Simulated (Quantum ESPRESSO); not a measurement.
# HfO2(111): a series in the number of trilayers, part 2 of 11

Wanted: a table for HfO2(111) against the number of trilayers, and what can be fitted to it.

Quantum ESPRESSO 7.5; plane-wave DFT, PBE, GBRV ultrasoft pseudopotentials.

So far. Step 2 (Relaxing cell and ions of the reference):  The last row is no step: it is a fresh SCF in the final cell with a new plane-wave basis, -0 meV from the row before. The relaxed cell has a = 5.084 Å (conventional setting).

### Step 3. Ground state of the reference

A bulk run at that cell gives the reference energy and levels.

The input, ref.bulk.in:

```
&control
  prefix = 'ref.bulk'
  outdir = './out'
  pseudo_dir = './pseudo'
  calculation = 'scf'
  tprnfor = .true.
/
&system
  ibrav = 0
  nat = 9
  ntyp = 2
  ecutwfc = 40
  ecutrho = 200
  occupations = 'smearing'
  smearing = 'fd'
  degauss = 0.002
  nbnd = 40
/
&electrons
  conv_thr = 1e-09
  mixing_beta = 0.4
  electron_maxstep = 120
/
ATOMIC_SPECIES
  Hf  178.4900  hf_pbe_v1.uspp.F.UPF
  O   15.9990  o_pbe_v1.2.uspp.F.UPF
CELL_PARAMETERS angstrom
  3.59501195800000 0.00000000000000 0.00000000000000
  -1.79750597900000 3.11337168300000 0.00000000000000
  0.00000000000000 0.00000000000000 8.80591205300000
ATOMIC_POSITIONS crystal
  Hf  0.000000000000 0.000000000000 0.000000000000
  O   0.333333333300 0.666666666700 0.083332688500
  O   0.666666666700 0.333333333300 0.916667311500
  Hf  0.333333333300 0.666666666700 0.333333316200
  O   0.666666666700 0.333333333300 0.416666026300
  O   0.000000000000 0.000000000000 0.250000633800
  Hf  0.666666666700 0.333333333300 0.666666683800
  O   0.000000000000 0.000000000000 0.749999366200
  O   0.333333333300 0.666666666700 0.583333973700
K_POINTS automatic
  7 7 3 0 0 0
```

Started as:

```sh
OMP_NUM_THREADS=1 mpirun -n 8 pw.x -nk 8 -in ref.bulk.in > ref.bulk.out
```

The program printed:

```text
[banner, memory and clock lines left out]
Program PWSCF v.7.5 starts
[citation notice left out]

[...]
Message from routine setup:
[...]
bravais-lattice index     =            0
     lattice parameter (alat)  =       6.7936  a.u.
     unit-cell volume          =     665.1234 (a.u.)^3
     number of atoms/cell      =            9
     number of atomic types    =            2
     number of electrons       =        72.00
     number of Kohn-Sham states=           40
     kinetic-energy cutoff     =      40.0000  Ry
     charge density cutoff     =     200.0000  Ry
     scf convergence threshold =      1.0E-09
     mixing beta               =       0.4000
     number of iterations used =            8  plain     mixing
     Exchange-correlation= SLA  PW   PBE  PBE
                           (   1   4   3   4   0   0   0)

[...]
PseudoPot. # 1 for Hf read from file:
     ./pseudo/hf_pbe_v1.uspp.F.UPF
     Pseudo is Ultrasoft + core correction, Zval = 12.0
     Generated by new atomic code, or converted to UPF format
     Using radial grid of  921 points,  8 beta functions with:
                l(1) =   0
                l(2) =   0
                l(3) =   0
                l(4) =   1
                l(5) =   1
                l(6) =   2
                l(7) =   2
                l(8) =   3
     Q(r) pseudized with  6 coefficients,  rinner =    1.200   1.200   1.200
                                                       1.200   1.200   1.200
                                                       1.200

     PseudoPot. # 2 for O  read from file:
     ./pseudo/o_pbe_v1.2.uspp.F.UPF
     Pseudo is Ultrasoft + core correction, Zval =  6.0
     Generated by new atomic code, or converted to UPF format
     Using radial grid of  737 points,  5 beta functions with:
                l(1) =   0
                l(2) =   0
                l(3) =   1
                l(4) =   1
                l(5) =   2
     Q(r) pseudized with  8 coefficients,  rinner =    0.900   0.900   0.900
                                                       0.900   0.900

     atomic species   valence    mass     pseudopotential
     Hf               12.00   178.49000     Hf( 1.00)
     O                 6.00    15.99900     O ( 1.00)

     12 Sym. Ops., with inversion, found

[...]
number of k points=    20  Fermi-Dirac smearing, width (Ry)=  0.0020
[...]
Dense  grid:    31863 G-vectors     FFT dimensions: (  32,  32,  75)

     Smooth grid:    22777 G-vectors     FFT dimensions: (  27,  27,  72)

     Check: negative core charge=   -0.000019

     Initial potential from superposition of free atoms

     starting charge      66.0000, renormalised to      72.0000

     negative rho (up, down):  3.517E-01 0.000E+00
     Starting wfcs are   63 randomized atomic wfcs

     per-process dynamical memory:    44.4 Mb

     Self-consistent Calculation

     iteration #  1     ecut=    40.00 Ry     beta= 0.40
     Davidson diagonalization with overlap
     ethr =  1.00E-02,  avg # of iterations =  2.0

     negative rho (up, down):  3.392E-01 0.000E+00

     total energy              =    -671.87855297 Ry
     estimated scf accuracy    <       3.27669956 Ry

     iteration #  2     ecut=    40.00 Ry     beta= 0.40
[...]
negative rho (up, down):  3.380E-01 0.000E+00

[...]
total energy              =    -672.03129156 Ry
     estimated scf accuracy    <       0.53571466 Ry

     iteration #  3     ecut=    40.00 Ry     beta= 0.40
[...]
negative rho (up, down):  3.421E-01 0.000E+00

[...]
total energy              =    -672.07170673 Ry
     estimated scf accuracy    <       0.06669099 Ry

     iteration #  4     ecut=    40.00 Ry     beta= 0.40
[...]
negative rho (up, down):  3.449E-01 0.000E+00

[...]
total energy              =    -672.08820133 Ry
     estimated scf accuracy    <       0.00306531 Ry

     iteration #  5     ecut=    40.00 Ry     beta= 0.40
[...]
negative rho (up, down):  3.456E-01 0.000E+00

[...]
total energy              =    -672.08817229 Ry
     estimated scf accuracy    <       0.00561150 Ry

     iteration #  6     ecut=    40.00 Ry     beta= 0.40
[...]
negative rho (up, down):  3.454E-01 0.000E+00

[...]
total energy              =    -672.09003573 Ry
     estimated scf accuracy    <       0.00102919 Ry

[...]
iteration # 11     ecut=    40.00 Ry     beta= 0.40
[...]
negative rho (up, down):  3.453E-01 0.000E+00

[...]
total energy              =    -672.09006548 Ry
     estimated scf accuracy    <       0.00000003 Ry

     iteration # 12     ecut=    40.00 Ry     beta= 0.40
[...]
negative rho (up, down):  3.453E-01 0.000E+00

[...]
total energy              =    -672.09006550 Ry
     estimated scf accuracy    <          8.2E-09 Ry

     iteration # 13     ecut=    40.00 Ry     beta= 0.40
[...]
negative rho (up, down):  3.453E-01 0.000E+00

[...]
total energy              =    -672.09006550 Ry
     estimated scf accuracy    <          5.2E-09 Ry

     iteration # 14     ecut=    40.00 Ry     beta= 0.40
[...]
negative rho (up, down):  3.453E-01 0.000E+00

[...]
End of self-consistent calculation

          k = 0.0000 0.0000 0.0000 (  2817 PWs)   bands (ev):

   -48.8017 -48.7916 -48.7916 -17.6166 -17.6166 -17.3310 -17.3310 -17.3310
   -17.3310 -17.2945 -17.2945 -17.2943  -6.3133  -5.3166  -5.3166  -3.9865
    -3.9865  -3.3111   7.0336   7.0336   7.0337   7.8147   7.8147   7.8147
     7.8147   9.0354   9.0354   9.8146   9.8146  10.6702  10.6702  10.6702
    10.6702  11.7195  11.7195  11.7195  16.2363  16.2363  17.0339  17.0339

          k = 0.0000 0.0000 0.1361 (  2830 PWs)   bands (ev):

   -48.8001 -48.7961 -48.7887 -17.7050 -17.4762 -17.3468 -17.3419 -17.3419
   -17.3147 -17.3147 -17.3002 -17.3002  -6.1505  -5.7423  -5.1170  -4.0279
    -3.7476  -3.4472   7.1526   7.1526   7.3620   7.4608   7.4608   8.0354
     8.0354   8.1693   9.3551   9.5532  10.5172  10.5172  10.5689  11.0366
    11.0366  11.3511  11.4933  11.4933  16.4664  16.4664  16.8683  16.8689

[...]
the Fermi energy is    13.7396 ev

!    total energy              =    -672.09006550 Ry
     estimated scf accuracy    <          5.5E-12 Ry
     smearing contrib. (-TS)   =       0.00000000 Ry
     internal energy E=F+TS    =    -672.09006550 Ry

     The total energy is F=E-TS. E is the sum of the following terms:
     one-electron contribution =     -77.92679931 Ry
     hartree contribution      =      83.35855719 Ry
     xc contribution           =    -271.67053646 Ry
     ewald contribution        =    -405.85128691 Ry

     convergence has been achieved in  14 iterations

     negative rho (up, down):  3.453E-01 0.000E+00

     Forces acting on atoms (cartesian axes, Ry/au):

     atom    1 type  1   force =    -0.00000000    0.00000000    0.00000000
     atom    2 type  2   force =     0.00000000   -0.00000000    0.00000506
     atom    3 type  2   force =     0.00000000   -0.00000000   -0.00000506
     atom    4 type  1   force =     0.00000000   -0.00000000   -0.00005486
     atom    5 type  2   force =     0.00000000    0.00000000    0.00000120
     atom    6 type  2   force =     0.00000000    0.00000000   -0.00000272
     atom    7 type  1   force =     0.00000000    0.00000000    0.00005486
     atom    8 type  2   force =     0.00000000    0.00000000    0.00000272
     atom    9 type  2   force =     0.00000000    0.00000000   -0.00000120

     Total force =     0.000078     Total SCF correction =     0.000005

[...]
```

Elapsed: 27 s, on 8 MPI ranks of Arm Neoverse N1, shared host; peak memory 0.76 GiB.

Read from the output:

| Item | Value |
| --- | --- |
| free energy | -9144.2512 eV |
| Fermi energy | 13.74 eV |
| valence top, on the run's zero | 12.23 eV |
| conduction bottom, on the run's zero | 16.22 eV |
| gap by band count | 3.988 eV |

(Continued in part 3 of 11.)

[Logs are printed without paths, hosts, clocks, repeated set-up lines and the standing remarks that a program may print on its own settings, such as how far it seeks lower states.]

[Hosts, paths, dates, database ids (printed as entryN), source tags and the programs' standing remarks are cut or masked in the printed files.]

[Maps of the electrostatic potential energy from the unnamed code leave out the sawtooth potential of an applied field or a dipole correction, so their vacuum need not be flat; planar profiles and work functions include it.]
